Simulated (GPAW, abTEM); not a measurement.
## BP monolayer: the scripts behind a bonding study

Short scripts, each with its output. The sheet lies in the middle of a cell with vacuum above and below.

### 1. Relax the structure

```text
cell
1.0
     3.210000000    0.000000000    0.000000000
    -1.605000000    2.779941546    0.000000000
     0.000000000   -0.000000000   10.000000000
B P
1 1
Direct
0.000000000 0.000000000 0.500000000
0.666666667 0.333333333 0.500000000
```

```python
from ase.constraints import FixSymmetry
from ase.filters import FrechetCellFilter
from ase.io import read, write
from ase.optimize import BFGS
from ase.parallel import parprint
from gpaw import GPAW, PW, FermiDirac

atoms = read("start.vasp")
atoms.set_constraint(FixSymmetry(atoms))
atoms.calc = GPAW(mode=PW(750), xc="PBE", kpts={"size": (8, 8, 1), "gamma": True},
                 occupations=FermiDirac(0.05), maxiter=160, symmetry={"tolerance": 1e-5}, txt="relax.txt")
BFGS(FrechetCellFilter(atoms, mask=[1, 1, 0, 0, 0, 1]), maxstep=0.15).run(fmax=0.02, steps=35)
parprint("cell  %.4f %.4f %.4f  %.2f %.2f %.2f" % tuple(atoms.cell.cellpar()))
parprint("volume %.3f A^3, largest force %.3f eV/A, largest stress %.2f GPa" % (atoms.get_volume(), abs(atoms.get_forces()).max(), 160.218 * abs(atoms.get_stress()[[0, 1, 5]]).max()))
atoms.set_constraint()
write("relaxed.vasp", atoms, direct=True)
```

```console
$ OMP_NUM_THREADS=1 mpirun -n 4 gpaw python run.py > gpaw.log
```

```text
      Step        Energy          fmax
BFGS:    0      -12.125400        0.096154
BFGS:    1      -12.125638        0.060248
BFGS:    2      -12.125822        0.000336
cell  3.2159 3.2159 10.0000  90.00 90.00 120.00
volume 89.565 A^3, largest force 0.000 eV/A, largest stress 0.00 GPa
```

Time: 8.7 s on 4 cores of Arm Neoverse V1 (shared host), peak memory 0.72 GiB.

### 2. Build the all-electron density and subtract free atoms

```text
cell
1.0
     3.215909437    0.000000000    0.000000000
    -1.607954719    2.785059269    0.000000000
     0.000000000    0.000000000   10.000000000
B P
1 1
Direct
0.000000000 0.000000000 0.500000000
0.666666667 0.333333333 0.500000000
```

```python
import numpy as np
from ase.io import read
from ase.units import Bohr
from gpaw import GPAW, PW, FermiDirac
from gpaw.calculator import GPAW as OldGPAW
from gpaw.mpi import serial_comm, world
from scipy.special import erfc
from scipy.spatial import cKDTree

atoms = read("cell.vasp")
atoms.calc = GPAW(mode=PW(600), xc="PBE", kpts={"size": (10, 10, 1), "gamma": True},
                 occupations=FermiDirac(0.05), maxiter=160, symmetry={"tolerance": 1e-5}, txt="scf.txt")
atoms.get_potential_energy()
rho = atoms.calc.get_all_electron_density(gridrefinement=2)
moments = atoms.get_magnetic_moments() if atoms.calc.get_number_of_spins() == 2 else np.zeros(len(atoms))
total = atoms.get_magnetic_moment() if moments.any() else 0.0
if world.rank == 0:
    free = OldGPAW(mode=PW(600), xc="PBE", txt=None, communicator=serial_comm)
    neutral = atoms.copy()
    neutral.set_initial_magnetic_moments(None)
    free.initialize(neutral)
    free.set_positions(neutral)
    drho = rho - free.get_all_electron_density(gridrefinement=2)
    # GPAW starts from confined atoms: exchange their smooth part for that of the datasets' free atoms
    h = np.stack(np.meshgrid(*[np.fft.fftfreq(n, 1 / n) for n in drho.shape], indexing="ij"), -1)
    gabs = np.linalg.norm(h @ atoms.cell.reciprocal(), axis=-1)
    tails = np.fft.fftn(free.get_pseudo_density(gridrefinement=2))
    g, form, v0 = np.linspace(0, gabs.max(), 1500), {}, 0
    for e in set(atoms.symbols):
        idx = atoms.symbols.search(e)
        d = free.setups[idx[0]].data
        r, w = d.rgd.r_g * Bohr, d.rgd.r_g**2 * d.rgd.dr_g
        j0 = np.sinc(2 * g[:, None] * r)
        smooth = sum(f * p**2 for f, p in zip(d.f_j, d.phit_jg)) + np.sqrt(4 * np.pi) * d.nct_g
        full = sum(f * p**2 for f, p in zip(d.f_j, d.phi_jg)) + np.sqrt(4 * np.pi) * d.nc_g
        phase = sum(np.exp(-2j * np.pi * h @ s) for s in atoms.get_scaled_positions()[idx])
        tails -= np.interp(gabs, g, j0 @ (smooth * w)) * phase * drho.size / atoms.get_volume()
        form[e] = j0 @ (full * w)
        v0 += 2 * np.pi / 3 * 14.3996 * (full * w * r**2).sum() * len(idx)  # V A^3
    tails *= 0.5 * erfc((gabs - 1.8) / 0.25)  # the tails differ at long wavelengths alone
    drho += np.fft.ifftn(tails).real  # crystal minus superposed spherical free atoms
    np.save("drho.npy", drho)
    dv = atoms.get_volume() / drho.size
    print("grid", drho.shape, " electrons %.3f" % (rho.sum() * dv), " moved by bonding %.3f e" % (abs(drho).sum() * dv / 2))
    pts = np.indices(drho.shape).reshape(3, -1).T / drho.shape @ atoms.cell
    shifts = (np.indices((3, 3, 3)).reshape(3, -1).T - 1) @ atoms.cell
    images = (atoms.positions[None] + shifts[:, None]).reshape(-1, 3)
    dist, idx = cKDTree(images).query(pts, k=4)
    out = drho.ravel()[dist[:, 0] > 0.5]
    print("deformation density beyond 0.5 A of the nuclei: max %.3f, min %.3f e/A^3" % (out.max(), out.min()))
    tie = dist < dist[:, :1] + 1e-4
    q = -np.bincount((idx % len(atoms))[tie], (drho.ravel()[:, None] / tie.sum(1, keepdims=True) * tie)[tie], len(atoms)) * dv
    print("atom        x       y       z   Voronoi charge  moment")
    for a, s, c, m in zip(atoms, atoms.get_scaled_positions(), q, moments):
        print("%-2s%-3d %7.4f %7.4f %7.4f %10.3f %10.2f" % (a.symbol, a.index + 1, *s, c, m))
    np.savez("free.npz", g=g, **form)
    print("mean inner potential of superposed free atoms %.3f V" % (v0 / atoms.get_volume()))
    print("total magnetic moment %.3f muB" % total)
```

```console
$ OMP_NUM_THREADS=1 mpirun -n 4 gpaw python run.py > gpaw.log
```

```text
grid (40, 40, 120)  electrons 20.000  moved by bonding 0.559 e
deformation density beyond 0.5 A of the nuclei: max 0.321, min -0.132 e/A^3
atom        x       y       z   Voronoi charge  moment
B 1    0.0000  0.0000  0.5000     -0.126       0.00
P 2    0.6667  0.3333  0.5000      0.126       0.00
mean inner potential of superposed free atoms 4.484 V
total magnetic moment 0.000 muB
```

Time: 5.1 s.

### 3. Image through focus

```python
import abtem
import numpy as np
from ase.build import make_supercell
from ase.io import read

abtem.config.set({"dask.lazy": False, "fft": "fftw", "diagnostics.progress_bar": False})
M = [[1, 0, 0], [1, 2, 0], [0, 0, 1]]  # rows: x, y and beam direction in the primitive cell's axes
unit = make_supercell(read("cell.vasp"), M)
unit.set_cell(list(unit.cell.lengths()) + [90, 90, 90], scale_atoms=True)
unit.positions[:, 2] += 0.5000  # keeps atomic planes off the slice boundaries
unit.wrap()
slab = unit * (3, 2, 1)
print(slab.get_chemical_formula(), "| box %.2f x %.2f x %.2f A" % tuple(slab.cell.lengths()))

# change of the potential by bonding, from the DFT deformation density (Poisson's equation term by term)
drho = np.load("drho.npy")
prim = read("cell.vasp")
h = np.stack(np.meshgrid(*[np.fft.fftfreq(n, 1 / n) for n in drho.shape], indexing="ij"), -1).reshape(-1, 3).astype(int)
g2 = ((h @ prim.cell.reciprocal()) ** 2).sum(1)
keep = (g2 > 0) & (g2 < 2.5**2)
shape = (41, 70, 60)
vg = np.zeros(shape, complex)
hm = h[keep] @ np.array(M).T
move = np.exp(-2j * np.pi * hm[:, 2] * (0.5000 / unit.cell[2, 2] - 0.5 / shape[2]))  # the same shift, sampled at mid-points
vg[tuple(hm.T % np.array(shape)[:, None])] = -14.3996 / np.pi * (np.fft.fftn(drho).ravel() / drho.size)[keep] / g2[keep] * move
dV = np.fft.ifftn(vg).real * vg.size
dV -= dV[:, :, 0].mean()  # zero in the vacuum
dV = dV.reshape(41, 70, 10, 6).mean(3) * unit.cell[2, 2] / 10  # V A, projected in each slice
dV = np.tile(dV.transpose(2, 0, 1), (1, 3, 2))


def build(atoms):
    p = abtem.Potential(atoms, gpts=(123, 140), slice_thickness=[slab.cell[2, 2] / 10] * 10,
                        parametrization="lobato", projection="finite", exit_planes=5).build()
    p.array[:] += BONDING * dV
    return p


def potentials():
    yield build(slab)  # atoms at rest


for label, BONDING in (("IAM", 0.0), ("DFT", 1.0)):
    print("=====", label)
    potential = build(slab)
    print("grid", potential.gpts, "slices", potential.num_slices)
    thickness = potential.exit_thicknesses
    columns = [  # name, x, y (A)
        ("P", 1.608, 0.928),
        ("B", 0.000, 0.000),
        ("void", 1.608, 4.642),
    ]
    waves = [abtem.PlaneWave(energy=80000).multislice(p) for p in potentials()]
    stack = []
    for defocus in [-200, -130, 20.0, 130, 200]:
        ctf = abtem.CTF(energy=80000, Cs=20000, defocus=defocus, focal_spread=40, semiangle_cutoff=35)
        ims = [w.apply_ctf(ctf).intensity() for w in waves]
        im = sum(ims[1:], ims[0]) / len(ims)
        a = im.array.reshape(len(thickness), 3, -1, 2, im.array.shape[-1] // 2).mean(axis=(1, 3))
        a = a / im.array[0].mean()
        stack.append(a)
        print("defocus %.0f A: intensity at the columns, vacuum = 1" % defocus)
        print("  t (A)     min     max" + "".join("%10s" % c[0][:9] for c in columns))
        for t, b in list(zip(thickness, a))[1:]:
            at = [b[round(x / im.sampling[0]) % b.shape[0], round(y / im.sampling[1]) % b.shape[1]] for _, x, y in columns]
            print("%7.1f %7.3f %7.3f" % (t, b.min(), b.max()) + "".join("%10.3f" % v for v in at))
    print("Scherzer defocus %.0f A, point resolution %.2f A" % (ctf.scherzer_defocus, ctf.point_resolution))
    np.save(label + "_hrtem.npy", np.array(stack))
```

```console
$ python run.py
```

```text
B12P12 | box 9.65 x 11.14 x 10.00 A
===== IAM
grid (123, 140) slices 10
defocus -200 A: intensity at the columns, vacuum = 1
  t (A)     min     max         P         B      void
    5.0   0.994   1.003     0.994     0.997     1.001
   10.0   0.927   1.039     0.928     0.941     0.981
defocus -130 A: intensity at the columns, vacuum = 1
  t (A)     min     max         P         B      void
    5.0   0.992   1.012     1.012     1.002     0.992
   10.0   0.933   1.144     1.144     1.032     0.941
defocus 20 A: intensity at the columns, vacuum = 1
  t (A)     min     max         P         B      void
    5.0   0.995   1.002     0.995     0.998     1.002
   10.0   0.934   1.018     0.934     0.977     1.011
defocus 130 A: intensity at the columns, vacuum = 1
  t (A)     min     max         P         B      void
    5.0   0.989   1.012     0.989     1.000     1.012
   10.0   0.889   1.137     0.890     1.005     1.136
defocus 200 A: intensity at the columns, vacuum = 1
  t (A)     min     max         P         B      void
    5.0   0.998   1.003     1.003     1.001     0.999
   10.0   0.982   1.042     1.041     1.005     0.989
Scherzer defocus 35 A, point resolution 0.70 A
===== DFT
grid (123, 140) slices 10
defocus -200 A: intensity at the columns, vacuum = 1
  t (A)     min     max         P         B      void
    5.0   0.994   1.003     0.994     0.998     1.000
   10.0   0.927   1.038     0.927     0.944     0.976
defocus -130 A: intensity at the columns, vacuum = 1
  t (A)     min     max         P         B      void
    5.0   0.993   1.012     1.012     1.001     0.993
   10.0   0.937   1.145     1.145     1.026     0.948
defocus 20 A: intensity at the columns, vacuum = 1
  t (A)     min     max         P         B      void
    5.0   0.994   1.002     0.994     0.998     1.002
   10.0   0.934   1.017     0.934     0.978     1.009
defocus 130 A: intensity at the columns, vacuum = 1
  t (A)     min     max         P         B      void
    5.0   0.989   1.010     0.989     1.001     1.010
   10.0   0.890   1.129     0.890     1.012     1.129
defocus 200 A: intensity at the columns, vacuum = 1
  t (A)     min     max         P         B      void
    5.0   0.999   1.003     1.003     1.001     0.999
   10.0   0.982   1.042     1.042     1.004     0.990
Scherzer defocus 35 A, point resolution 0.70 A
```

Time: 4.9 s on 1 core of Arm Neoverse V1 (shared host), peak memory 0.31 GiB.

[Outputs are excerpts: Python notices, other lines and further rows are left out; steps that failed or that the build refused (PBEsol, TPSS) are not shown.]

[Logs are printed without paths, hosts, clocks, repeated set-up lines and the standing remarks that a program may print on its own settings, such as how far it seeks lower states.]
